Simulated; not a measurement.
# Band gap of SnSO (1T monolayer (Janus)) from density functionals to GW, part 2 of 2

Wanted: a ladder of band gaps for SnSO (1T monolayer (Janus)), cheapest first.

Density functionals, hybrids and G0W0, plane waves, PAW. Known limits of the many-body steps: not at the basis limit; coarse mesh for a sheet; no spin-orbit coupling.

So far. Step 4 (HSE06 on the 6×6×1 mesh): The gap stands +0.88 eV against PBE. Step 5 (PBE0 on the 6×6×1 mesh): The gap stands +1.58 eV against PBE.

In doubt: masses and optical values from hybrid runs of this build are listed as unsure (step 7), which bears on the screening that GW takes from such a start.

## Step 6: G0W0@PBE, 6×6×1 mesh, 567 empty bands, screening to 90 eV, PAW set soft_1 files

G0W0 replaces the xc potential by the self-energy, built once from these orbitals. Only a window of levels is corrected, while the sums run over the empty bands that the input names. This step takes PAW set soft_1 files.

This step: G0W0 on PBE, plane waves, PAW; PAW set soft_1.

Contents of input.yaml:

```yaml
crystal:
  lattice:
    - [3.4627542036, 0.0, 0.0]
    - [-1.7313771018, 2.9988331074, 0.0]
    - [0.0, 0.0, 28.2]
  atoms:
    - { symbol: Sn, position: [0.0, 0.0, 0.5105366103] }
    - { symbol: O, position: [0.3333333333, 0.6666666667, 0.5439475184] }
    - { symbol: S, position: [0.6666666667, 0.3333333333, 0.4560524816] }
  periodic: [true, true, false]
kpoints:
  mp_grid: { grid: [6, 6, 1] }
hamiltonian:
  xc: pbe
  pseudopotentials: { kind: paw, paw: { folder: soft_1 } }
scf:
  occupations: { method: fixed }
  convergence: { dr2_threshold: 1.0e-10 }
gw:
  n_empty_bands: 567
  ecut_chi: 90.0
  qp_bands: [v2, c2]
  qp_kpoints: band_edges
  screening: { model: contour_deformation }
```

Run with:

```console
$ dft run input.yaml --threads 4 --pin off --max-ram 17510MiB --backend cpu --events-out ev --progress --plain --runs-dir out
```

Numbers of over 12 decimals in the logs are rounded to 6 here.

The log of the run:

```text
[...]
Crystal: 3 atoms, lattice volume = 292.835 Å³
Basis set: ecut = 420 eV, 5741 PW (Γ)
Bands: 17, of which v1, the nominal top of the filled ones, is band 13 counted from 1 (12 counted from 0)
Symmetry: 6 space group operations
[...]
k-points: 7 of 36 (time reversal used)
[...]
2    12     -7.6090   -22.0945     3.7850   -17.6713  0.6832    -8.3159    -8.2472  root ?
[...]
6    12     -7.8067   -22.7927     4.2488   -17.9133  0.6728    -8.5049    -8.4373  root ?
     6    13     -7.3797   -19.9936     2.5956   -16.7550  0.6965    -8.0940    -8.0227  root ?
     6    14     -3.4369   -13.2659    -3.4326   -17.9420  0.7155    -2.3074    -2.1934  root ?
     6    15     -0.3364    -8.6525    -3.8360   -13.5906  0.7528     0.5553     0.7657  root ?
[key lines of the parts left out:]
SCF converged after 14 iterations
Free energy (F): -7493.581379 eV
Fermi energy:    -6.376686 eV
```

Wall time 6.6 min (4 threads of Arm Neoverse V1, shared host); peak memory 5.7 GiB.

Numbers from this step:

* bands summed: 580
* plane waves in the screening matrix: 589
* G0W0 gap on the mesh: 2.422 eV
* k of the valence top: 0, 0, 0
* k of the conduction bottom: 0, 0, 0
* starting gap on the mesh: 0.8549 eV
* least direct G0W0 gap on the computed points: 2.422 eV

The gap on the mesh goes from 0.85 eV to 2.42 eV, a correction of +1.57 eV. The program marks an edge row as in doubt. Between the two edge states, bare exchange in place of the xc potential would open the gap by 6.01 eV, and correlation takes back 4.44 eV.

## Step 7: G0W0@HSE06, 6×6×1 mesh, 263 empty bands, screening to 54 eV, PAW set soft_1 files

One-shot GW remembers its start. Another functional's orbitals and levels show by how much. Bands and cutoff are not those of the step before, so part of the change comes from them.

This step: G0W0 on HSE06, plane waves, PAW; PAW set soft_1.

Edit input.yaml of step 6 so:

```diff
@@ -13,3 +13,3 @@
 hamiltonian:
-  xc: pbe
+  xc: hse06
   pseudopotentials: { kind: paw, paw: { folder: soft_1 } }
@@ -17,6 +17,5 @@
   occupations: { method: fixed }
-  convergence: { dr2_threshold: 1.0e-10 }
 gw:
-  n_empty_bands: 567
-  ecut_chi: 90.0
+  n_empty_bands: 263
+  ecut_chi: 54.0
   qp_bands: [v2, c2]
```

The log of the run:

```text
[...]
Crystal: 3 atoms, lattice volume = 292.835 Å³
Basis set: ecut = 420 eV, 5741 PW (Γ)
Bands: 17, of which v1, the nominal top of the filled ones, is band 13 counted from 1 (12 counted from 0)
Symmetry: 6 space group operations
[...]
k-points: 7 of 36 (time reversal used)
[...]
1    14     -4.3246   -11.3230    -2.6968   -15.0319  0.8121    -3.2932    -3.3125  root
     1    15     -1.0607    -8.2289    -3.3513   -12.4686  0.8109    -0.1582    -0.1723  root
[...]
6    12     -8.8680   -22.2385     3.5896   -18.6007  0.7478    -8.9162    -8.9161  root
     6    13     -8.1303   -19.9128     2.3694   -17.3619  0.7712    -8.3125    -8.3118  root
     6    14     -2.9434   -12.6862    -3.0488   -17.0017  0.7913    -1.6318    -1.6767  root
     6    15      0.1784    -8.1789    -3.5021   -12.5965  0.8059     1.1106     1.0939  root
[key lines of the parts left out:]
Free energy (F): -7497.882179 eV
Fermi energy:    -7.014762 eV
```

Run time: 4.2 min. Hardware: 4 threads; peak memory 3.6 GiB; 16 min of CPU time.

This step gave:

| Quantity | Value |
| --- | --- |
| bands summed | 276 |
| plane waves in the screening matrix | 261 |
| G0W0 gap on the mesh | 2.787 eV |
| k of the valence top | 0, 0, 0 |
| k of the conduction bottom | 0, 0, 0 |
| starting gap on the mesh | 1.734 eV |
| least direct G0W0 gap on the computed points | 2.787 eV |

Against the run with 6×6×1 mesh, 567 empty bands, screening to 90 eV, PAW set soft_1 files on PBE, the gap moves by +0.37 eV, while the start moved by +0.88 eV.

## Step 8: All levels together

Times are wall times on 4 threads of Arm Neoverse V1, shared host, good to a factor of about two. G0W0 rows are gaps on the mesh, lowered by the amount that the mesh misses the start's edges, a rough step that assumes the same correction there, and left as they are where G0W0 moved an edge. Each GW time includes its own self-consistent start, and the row with a band path holds that path's cost.

| level | mesh | empty bands, cutoff | gap (eV) | least direct gap (eV) | time |
| --- | --- | --- | --- | --- | --- |
| PBE | 6×6×1 | - | 0.85 | 0.85 | 4.2 s |
| PBE+SOC | 9×9×1 | - | 0.82 | 0.82 | 26 s |
| HSE06 | 6×6×1 | - | 1.73 | 1.73 | 58 s |
| PBE0 | 6×6×1 | - | 2.43 | 2.43 | 56 s |
| G0W0@PBE | 6×6×1 | 567, 90 eV | 2.42 | - | 6.6 min |
| G0W0@HSE06 | 6×6×1 | 263, 54 eV | 2.79 | - | 4.2 min |

## Step 9: Outcome

```json
{
  "PBE": "0.85 eV",
  "PBE+SOC": "0.82 eV",
  "HSE06": "1.73 eV",
  "PBE0": "2.43 eV",
  "G0W0@PBE": "2.42 eV (580 bands)",
  "G0W0@HSE06": "2.79 eV (276 bands)",
  "how G0W0 is read": "gap on the mesh, lowered by the amount that the mesh misses the start's edges, a rough step that assumes the same correction there",
  "known limits": "not at the basis limit; coarse mesh for a sheet; no spin-orbit coupling"
}
```

The lowest rung within 0.25 eV of G0W0@PBE is PBE0 (2.43 eV), though that yardstick moves with the start of G0W0. Of the functionals, PBE0 lies nearest G0W0@PBE (+0.01 eV), at 0.14 times its time. The G0W0 values span 0.37 eV over their starting points, which themselves span 0.88 eV; the highest and lowest are at different counts of bands, so the spread is not like for like. PBE0 lies 0.70 eV above HSE06, from the long-range exchange that HSE06 screens away. Spin-orbit coupling changes the PBE gap by −0.03 eV; only rows marked SOC hold it. The G0W0 rows differ in bands and cutoff, so their differences hold a basis part of either sign. Bands and cutoff are finite, so the gap is not at the basis limit. The miss can reach some tenths of an eV and take either sign; the mesh is an error of its own. The mesh in the plane is coarse for a sheet; gap and any exciton binding can still move on denser ones. The program marks a band-edge row as in doubt, so the gap is less sure than its digits.

[Paths, hosts, dates, memory and timing lines, banners, echoed tables and standing remarks are left out of the program output.]

[Logs are printed without paths, hosts, clocks, repeated set-up lines and the standing remarks that a program may print on its own settings, such as how far it seeks lower states.]

[Runs of the session that timed out or met a known fault of the program may be left out.]

[Cells called generated may have been cut or substituted from an entry of the Crystallography Open Database or the Materials Project.]

[Hosts, paths, dates, database ids (printed as entryN), source tags and the programs' standing remarks are cut or masked in the printed files.]
